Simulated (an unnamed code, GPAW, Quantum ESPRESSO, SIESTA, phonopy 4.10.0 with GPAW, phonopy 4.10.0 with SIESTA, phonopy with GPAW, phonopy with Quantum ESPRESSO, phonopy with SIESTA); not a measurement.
# NbTlS3 (Pm-3m): frozen phonons in the unit cell, part 2 of 3

Wanted: relaxed cell and Γ modes of NbTlS3 (Pm-3m), from more than one program.

Quantum ESPRESSO 7.5; DFT LDA, plane waves, GBRV ultrasoft pseudopotentials (first level; the others are named where they enter).

So far, highest optical zone-centre mode (no LO-TO term) (cm⁻¹): step 5 (force constants by phonopy, Quantum ESPRESSO LDA (own cell)) 346.

The structure was built from a prototype and need not be the compound's stable phase.

### 7. Displaced cells, GPAW LDA (own cell)

Level of this step: DFT LDA, scalar-relativistic, plane waves, GPAW PAW setups (GPAW).

forces.py reads:

```python
import os
import numpy as np
from ase.io import read, write
from gpaw import GPAW, PW, FermiDirac
from glob import glob
from ase.parallel import parprint, world

def calculator(label):
    return GPAW(mode=PW(600), xc='LDA', kpts={'size': (8, 8, 8), 'gamma': True}, occupations=FermiDirac(0.1),
                convergence={'forces': 1e-4, 'density': 1e-7}, maxiter=200, txt=label + '.txt')

forces = []
for name in sorted(glob('POSCAR-*')):
    atoms = read(name, format='vasp')
    atoms.calc = calculator(name.replace('POSCAR', 'disp'))
    forces.append(atoms.get_forces())
    parprint(name, 'energy', round(atoms.get_potential_energy(), 6), 'eV  largest force', round(float(abs(forces[-1]).max()), 5), 'eV/A', flush=True)
if world.rank == 0:
    np.save('forces.npy', np.array(forces))
```

POSCAR reads:

```
Tl Nb S 
 1.0000000000000000
     4.7665676999999986    0.0000000000000000    0.0000000000000000
     0.0000000000000000    4.7665676999999986    0.0000000000000000
     0.0000000000000000    0.0000000000000000    4.7665676999999986
 Tl  Nb  S  
   1   1   3
Direct
  0.0000000000000000  0.0000000000000000  0.0000000000000000
  0.5000000000000000  0.5000000000000000  0.5000000000000000
  0.5000000000000000  0.5000000000000000  0.0000000000000000
  0.5000000000000000  0.0000000000000000  0.5000000000000000
  0.0000000000000000  0.5000000000000000  0.5000000000000000
```

displace.py reads:

```python
import phonopy
from phonopy.interface.calculator import read_crystal_structure, write_supercells_with_displacements

cell, info = read_crystal_structure('POSCAR', interface_mode='vasp')
ph = phonopy.Phonopy(cell, supercell_matrix=[1, 1, 1], primitive_matrix='P')
ph.generate_displacements(distance=0.03)
write_supercells_with_displacements('vasp', ph.supercell, ph.supercells_with_displacements)
ph.save('phonopy_disp.yaml')
print(len(ph.supercells_with_displacements), 'displaced supercells of', len(ph.supercell), 'atoms')
```

On the command line:

```bash
> python displace.py
> mpirun -n 4 gpaw python forces.py
```

The program printed:

```text
POSCAR-001 energy -31.863535 eV  largest force 0.01215 eV/A
POSCAR-002 energy -31.862336 eV  largest force 0.15302 eV/A
POSCAR-003 energy -31.860815 eV  largest force 0.23834 eV/A
```

Worked out from the results:

```yaml
net_force_left_over_by_displaced_cell: 1.00e-5, 0, 3.00e-5 eV/Å
```

The largest force components lie between 0.012 and 0.24 eV/Å.

### 8. From forces to phonons, GPAW LDA (own cell)

phonons.py reads:

```python
import numpy as np
import phonopy

ph = phonopy.load('phonopy_disp.yaml', produce_fc=False, is_nac=False)
f = np.load('forces.npy')
ph.forces = f - f.mean(axis=1, keepdims=True)
ph.produce_force_constants()
ph.symmetrize_force_constants()
ph.run_qpoints([[0, 0, 0]])
print('THz', np.round(ph.qpoints.frequencies[0], 3))
ph.set_irreps([0, 0, 0], degeneracy_tolerance=0.05)
ph.show_irreps()
```

On the command line:

```bash
> python phonons.py
```

The program printed:

```text
THz [-0.     0.     0.     1.003  1.003  1.003  2.681  2.681  2.681  3.42
  3.42   3.42  10.227 10.227 10.227]

-------------------------------
  Irreducible representations
-------------------------------
q-point: [0. 0. 0.]
Point group: m-3m
Point group at q-point: m-3m

Original rotation matrices:

     1         2         3         4         5         6
 --------  --------  --------  --------  --------  --------
  1  0  0  -1  0  0   0 -1  0   0  1  0  -1  0  0   1  0  0
  0  1  0   0 -1  0   1  0  0  -1  0  0   0 -1  0   0  1  0
  0  0  1   0  0 -1   0  0  1   0  0 -1   0  0  1   0  0 -1

     7         8         9        10        11        12
 --------  --------  --------  --------  --------  --------
  0  1  0   0 -1  0   1  0  0  -1  0  0   0 -1  0   0  1  0
 -1  0  0   1  0  0   0 -1  0   0  1  0  -1  0  0   1  0  0
  0  0  1   0  0 -1   0  0 -1   0  0  1   0  0 -1   0  0  1

    13        14        15        16        17        18
 --------  --------  --------  --------  --------  --------
 -1  0  0   1  0  0   0  1  0   0 -1  0   0  0  1   0  0 -1
  0  1  0   0 -1  0   1  0  0  -1  0  0   1  0  0  -1  0  0
  0  0 -1   0  0  1   0  0 -1   0  0  1   0  1  0   0 -1  0

    19        20        21        22        23        24
 --------  --------  --------  --------  --------  --------
  0  0  1   0  0 -1   0  0  1   0  0 -1   0  0  1   0  0 -1
  0 -1  0   0  1  0  -1  0  0   1  0  0   0  1  0   0 -1  0
  1  0  0  -1  0  0   0 -1  0   0  1  0  -1  0  0   1  0  0

    25        26        27        28        29        30
 --------  --------  --------  --------  --------  --------
  0  0 -1   0  0  1   0  0 -1   0  0  1   0  0 -1   0  0  1
  1  0  0  -1  0  0   0 -1  0   0  1  0  -1  0  0   1  0  0
  0 -1  0   0  1  0  -1  0  0   1  0  0   0  1  0   0 -1  0

    31        32        33        34        35        36
 --------  --------  --------  --------  --------  --------
  0  0 -1   0  0  1   0  1  0   0 -1  0   1  0  0  -1  0  0
[...]
37        38        39        40        41        42
 --------  --------  --------  --------  --------  --------
[...]
43        44        45        46        47        48
 --------  --------  --------  --------  --------  --------
[...]
Transformation matrix:

 1.000  0.000  0.000
 0.000  1.000  0.000
 0.000  0.000  1.000

Rotation matrices after transformation matrix:

     E         i        C4        S4       C4^2       sgh
 --------  --------  --------  --------  --------  --------
[...]
C4        S4       C4^2       sgh       C2        sgd
 --------  --------  --------  --------  --------  --------
[...]
C4^2       sgh       C2        sgd       C3        S6
 --------  --------  --------  --------  --------  --------
[...]
C2        sgd       C3        S6        C4        S4
 --------  --------  --------  --------  --------  --------
[...]
C3        S6        C2        sgd       C3        S6
 --------  --------  --------  --------  --------  --------
[...]
C4        S4        C3        S6        C4        S4
 --------  --------  --------  --------  --------  --------
[...]
0  1  0   0 -1  0   0  0  1   0  0 -1   0  0  1   0  0 -1
  1  0  0  -1  0  0   1  0  0  -1  0  0   0 -1  0   0  1  0

    C3        S6        C2        sgd       C3        S6
 --------  --------  --------  --------  --------  --------
  0 -1  0   0  1  0  -1  0  0   1  0  0   0 -1  0   0  1  0
  0  0  1   0  0 -1   0  0  1   0  0 -1   0  0 -1   0  0  1
 -1  0  0   1  0  0   0  1  0   0 -1  0   1  0  0  -1  0  0

    C2        sgd       C3        S6        C4        S4
 --------  --------  --------  --------  --------  --------
 -1  0  0   1  0  0   0  1  0   0 -1  0   1  0  0  -1  0  0
  0  0 -1   0  0  1   0  0 -1   0  0  1   0  0 -1   0  0  1
  0 -1  0   0  1  0  -1  0  0   1  0  0   0  1  0   0 -1  0

Character table:

  1 (  -0.000): T1u
    ( 3,   0.0) ( 3, 180.0) ( 1,   0.0) ( 1, 180.0) ( 1, 180.0) ( 1,   0.0)
    ( 1,   0.0) ( 1, 180.0) ( 1, 180.0) ( 1,   0.0) ( 1, 180.0) ( 1,   0.0)
    ( 1, 180.0) ( 1,   0.0) ( 1, 180.0) ( 1,   0.0) ( 0,   0.0) ( 0,   0.0)
    ( 1, 180.0) ( 1,   0.0) ( 0,   0.0) ( 0,   0.0) ( 1,   0.0) ( 1, 180.0)
    ( 0,   0.0) ( 0,   0.0) ( 1, 180.0) ( 1,   0.0) ( 0,   0.0) ( 0,   0.0)
    ( 1,   0.0) ( 1, 180.0) ( 0,   0.0) ( 0,   0.0) ( 1,   0.0) ( 1, 180.0)
    ( 0,   0.0) ( 0,   0.0) ( 1, 180.0) ( 1,   0.0) ( 0,   0.0) ( 0,   0.0)
    ( 1, 180.0) ( 1,   0.0) ( 0,   0.0) ( 0,   0.0) ( 1,   0.0) ( 1, 180.0)

  4 (   1.003): T1u
    ( 3,   0.0) ( 3, 180.0) ( 1,   0.0) ( 1, 180.0) ( 1, 180.0) ( 1,   0.0)
    ( 1,   0.0) ( 1, 180.0) ( 1, 180.0) ( 1,   0.0) ( 1, 180.0) ( 1,   0.0)
    ( 1, 180.0) ( 1,   0.0) ( 1, 180.0) ( 1,   0.0) ( 0,   0.0) ( 0,   0.0)
    ( 1, 180.0) ( 1,   0.0) ( 0,   0.0) ( 0,   0.0) ( 1,   0.0) ( 1, 180.0)
    ( 0,   0.0) ( 0,   0.0) ( 1, 180.0) ( 1,   0.0) ( 0,   0.0) ( 0,   0.0)
    ( 1,   0.0) ( 1, 180.0) ( 0,   0.0) ( 0,   0.0) ( 1,   0.0) ( 1, 180.0)
    ( 0,   0.0) ( 0,   0.0) ( 1, 180.0) ( 1,   0.0) ( 0,   0.0) ( 0,   0.0)
    ( 1, 180.0) ( 1,   0.0) ( 0,   0.0) ( 0,   0.0) ( 1,   0.0) ( 1, 180.0)

  7 (   2.681): T1u
[...]
10 (   3.420): T2u
[...]
13 (  10.227): T1u
    ( 3,   0.0) ( 3, 180.0) ( 1,   0.0) ( 1, 180.0) ( 1, 180.0) ( 1,   0.0)
    ( 1,   0.0) ( 1, 180.0) ( 1, 180.0) ( 1,   0.0) ( 1, 180.0) ( 1,   0.0)
    ( 1, 180.0) ( 1,   0.0) ( 1, 180.0) ( 1,   0.0) ( 0,   0.0) ( 0,   0.0)
    ( 1, 180.0) ( 1,   0.0) ( 0,   0.0) ( 0,   0.0) ( 1,   0.0) ( 1, 180.0)
    ( 0,   0.0) ( 0,   0.0) ( 1, 180.0) ( 1,   0.0) ( 0,   0.0) ( 0,   0.0)
    ( 1,   0.0) ( 1, 180.0) ( 0,   0.0) ( 0,   0.0) ( 1,   0.0) ( 1, 180.0)
    ( 0,   0.0) ( 0,   0.0) ( 1, 180.0) ( 1,   0.0) ( 0,   0.0) ( 0,   0.0)
    ( 1, 180.0) ( 1,   0.0) ( 0,   0.0) ( 0,   0.0) ( 1,   0.0) ( 1, 180.0)
```

Numbers from this step:

```yaml
highest_optical_zone_centre_mode_no_lo_to_term: 341.1 cm⁻¹
lowest_optical_zone_centre_mode: 33.46 cm⁻¹
```

No LO-TO term; unit eigenvectors of the mass-weighted matrix. Modes at Γ, with each element's share of the kinetic energy:

```
mode  frequency (cm⁻¹)  symmetry  Tl %  Nb %  S %
   1               0.0       T1u    52    24   24
   2               0.0       T1u    52    24   24
   3               0.0       T1u    52    24   24
   4              33.5       T1u    48    25   27
   5              33.5       T1u    48    25   27
   6              33.5       T1u    48    25   27
   7              89.4       T1u     0    46   54
   8              89.4       T1u     0    46   54
   9              89.4       T1u     0    46   54
  10             114.1       T2u     0     0  100
  11             114.1       T2u     0     0  100
  12             114.1       T2u     0     0  100
  13             341.1       T1u     0     6   94
  14             341.1       T1u     0     6   94
  15             341.1       T1u     0     6   94
```

The highest optical mode goes from 346 cm⁻¹ in the first level to 341 cm⁻¹, in a cell 0.3 % smaller.

### 9. The two compared: Quantum ESPRESSO LDA GBRV ultrasoft 40 (own cell) and GPAW LDA 600 (own cell)

Both runs label their modes, so like is set beside like.

Worked out from the results:

- root-mean-square difference: 3.38 cm⁻¹
- largest difference: 5.01 cm⁻¹

Optical modes, paired by symmetry label. Frequencies side by side, by row:

```
q (reciprocal lattice)  mode  Quantum ESPRESSO LDA GBRV ultrasoft 40 (own cell) (cm⁻¹)  GPAW LDA 600 (own cell) (cm⁻¹)
                 0 0 0     4                                                     35.01                           33.46
                 0 0 0     5                                                     35.01                           33.46
                 0 0 0     6                                                     35.01                           33.46
                 0 0 0     7                                                     93.67                           89.42
                 0 0 0     8                                                     93.67                           89.42
                 0 0 0     9                                                     93.67                           89.42
                 0 0 0    10                                                       114                           114.1
                 0 0 0    11                                                       114                           114.1
                 0 0 0    12                                                       114                           114.1
                 0 0 0    13                                                     346.1                           341.1
                 0 0 0    14                                                     346.1                           341.1
                 0 0 0    15                                                     346.1                           341.1
```

The largest difference on the solved modes is 5.0 cm⁻¹, 1.4 % of the first level's highest frequency, on a mode that goes from 346 to 341 cm⁻¹.

### 10. Displaced cells, SIESTA LDA TZP

Strictly confined atomic orbitals (TZP) keep the basis small; forces then carry an error of the basis and a ripple from the real-space grid.

This step: DFT LDA, numerical atomic orbitals (TZP), PseudoDojo norm-conserving pseudopotentials converted to PSML (SIESTA 5.4.2).

forces.py reads:

```python
import os
import numpy as np
from ase.io import read, write
from ase.units import Rydberg
from ase.calculators.siesta import Siesta
from ase.calculators.siesta.parameters import Species
from glob import glob

def calculator(label):
    return Siesta(label='siesta', directory=label, command='mpirun -n 4 siesta < PREFIX.fdf > PREFIX.out', xc='PW92', basis_set='TZP',
                  energy_shift=0.002 * Rydberg, mesh_cutoff=800 * Rydberg, spin='non-polarized', pseudo_path=os.path.abspath('pseudo'), symlink_pseudos=True,
                  species=[Species(symbol=e, basis_set='TZP', pseudopotential=e + '.psml') for e in ['Tl', 'Nb', 'S']],
                  fdf_arguments={'kgrid.MonkhorstPack': ['8 0 0 0.0', '0 8 0 0.0', '0 0 8 0.0'], 'SCF.DM.Tolerance': 1e-6, 'MaxSCFIterations': 200, 'SCF.MustConverge': True,
                                 'ElectronicTemperature': '0.1 eV', 'SCF.Mixer.Weight': 0.2, 'SCF.Mixer.History': 8, 'Diag.ParallelOverK': True,
                                 'Grid.CellSampling': ['0.5 0.5 0.0', '0.5 0.0 0.5', '0.0 0.5 0.5']})

forces = []
for name in sorted(glob('POSCAR-*')):
    atoms = read(name, format='vasp')
    atoms.calc = calculator(name.replace('POSCAR', 'disp'))
    forces.append(atoms.get_forces())
    print(name, 'energy', round(atoms.get_potential_energy(), 6), 'eV  largest force', round(float(abs(forces[-1]).max()), 5), 'eV/A', flush=True)
np.save('forces.npy', np.array(forces))
```

POSCAR reads:

```
Tl Nb S 
 1.0000000000000000
     4.7719649000000013    0.0000000000000000    0.0000000000000000
     0.0000000000000000    4.7719649000000013    0.0000000000000000
     0.0000000000000000    0.0000000000000000    4.7719649000000013
 Tl  Nb  S  
   1   1   3
Direct
  0.0000000000000000  0.0000000000000000  0.0000000000000000
  0.5000000000000000  0.5000000000000000  0.5000000000000000
  0.5000000000000000  0.5000000000000000  0.0000000000000000
  0.5000000000000000  0.0000000000000000  0.5000000000000000
  0.0000000000000000  0.5000000000000000  0.5000000000000000
```

displace.py is that of step 7.

On the command line:

```bash
> python displace.py
> python forces.py
```

The program printed:

```text
POSCAR-001 energy -4252.234073 eV  largest force 0.0157 eV/A
POSCAR-002 energy -4252.23258 eV  largest force 0.20135 eV/A
POSCAR-003 energy -4252.231069 eV  largest force 0.27669 eV/A
```

Worked out from the results:

```
net force left over, by displaced cell : 9.00e-5, 1.80e-4, 1.80e-4 eV/Å
```

The largest force components lie between 0.016 and 0.28 eV/Å.

### 11. Force constants by phonopy, SIESTA LDA TZP

phonons.py is that of step 8.

On the command line:

```bash
> python phonons.py
```

The program printed:

```text
THz [-0.    -0.     0.     1.138  1.138  1.138  2.722  2.722  2.722  3.231
  3.231  3.231 10.976 10.976 10.976]

-------------------------------
  Irreducible representations
-------------------------------
q-point: [0. 0. 0.]
Point group: m-3m
Point group at q-point: m-3m

Original rotation matrices:

     1         2         3         4         5         6
 --------  --------  --------  --------  --------  --------
  1  0  0  -1  0  0   0 -1  0   0  1  0  -1  0  0   1  0  0
  0  1  0   0 -1  0   1  0  0  -1  0  0   0 -1  0   0  1  0
  0  0  1   0  0 -1   0  0  1   0  0 -1   0  0  1   0  0 -1

     7         8         9        10        11        12
 --------  --------  --------  --------  --------  --------
[...]
13        14        15        16        17        18
 --------  --------  --------  --------  --------  --------
[...]
37        38        39        40        41        42
[...]
43        44        45        46        47        48
[...]
Transformation matrix:

 1.000  0.000  0.000
 0.000  1.000  0.000
[...]
C2        sgd       C3        S6        C4        S4
[...]
C3        S6        C2        sgd       C3        S6
[...]
C4        S4        C3        S6        C4        S4
[...]
C3        S6        C2        sgd       C3        S6
 --------  --------  --------  --------  --------  --------
[...]
C2        sgd       C3        S6        C4        S4
 --------  --------  --------  --------  --------  --------
[...]
0  0 -1   0  0  1   0  0 -1   0  0  1   0  0 -1   0  0  1
  0 -1  0   0  1  0  -1  0  0   1  0  0   0  1  0   0 -1  0

Character table:

  1 (  -0.000): T1u
    ( 3,   0.0) ( 3, 180.0) ( 1,   0.0) ( 1, 180.0) ( 1, 180.0) ( 1,   0.0)
    ( 1,   0.0) ( 1, 180.0) ( 1, 180.0) ( 1,   0.0) ( 1, 180.0) ( 1,   0.0)
    ( 1, 180.0) ( 1,   0.0) ( 1, 180.0) ( 1,   0.0) ( 0,   0.0) ( 0,   0.0)
[...]
4 (   1.138): T1u
[...]
7 (   2.722): T1u
[...]
10 (   3.231): T2u
[...]
13 (  10.976): T1u
[...]
( 0,   0.0) ( 0,   0.0) ( 1, 180.0) ( 1,   0.0) ( 0,   0.0) ( 0,   0.0)
    ( 1, 180.0) ( 1,   0.0) ( 0,   0.0) ( 0,   0.0) ( 1,   0.0) ( 1, 180.0)
```

Numbers from this step:

```
highest optical zone-centre mode (no LO-TO term) : 366.1 cm⁻¹
lowest optical zone-centre mode                  : 37.97 cm⁻¹
```

No LO-TO term; unit eigenvectors of the mass-weighted matrix. The modes at Γ (shares of kinetic energy by element, %):

```
mode  frequency (cm⁻¹)  symmetry  Tl %  Nb %  S %
   1               0.0       T1u    52    24   24
   2               0.0       T1u    52    24   24
   3               0.0       T1u    52    24   24
   4              38.0       T1u    48    26   26
   5              38.0       T1u    48    26   26
   6              38.0       T1u    48    26   26
   7              90.8       T1u     0    43   57
   8              90.8       T1u     0    43   57
   9              90.8       T1u     0    43   57
  10             107.8       T2u     0     0  100
  11             107.8       T2u     0     0  100
  12             107.8       T2u     0     0  100
  13             366.1       T1u     0     7   93
  14             366.1       T1u     0     7   93
  15             366.1       T1u     0     7   93
```

The highest optical mode goes from 346 cm⁻¹ in the first level to 366 cm⁻¹ in the same cell.

### 12. Side by side: Quantum ESPRESSO LDA GBRV ultrasoft 40 (own cell) and SIESTA LDA TZP

Numbers from this step:

- root-mean-square difference: 10.65 cm⁻¹
- largest difference: 19.96 cm⁻¹

[end of part 2 of 3]

[Host names and launcher messages were left out of these logs when they were recorded.]

[Logs are printed without paths, hosts, clocks, repeated set-up lines and the standing remarks that a program may print on its own settings, such as how far it seeks lower states.]

[Hosts, paths, dates, database ids (printed as entryN), source tags and the programs' standing remarks are cut or masked in the printed files.]
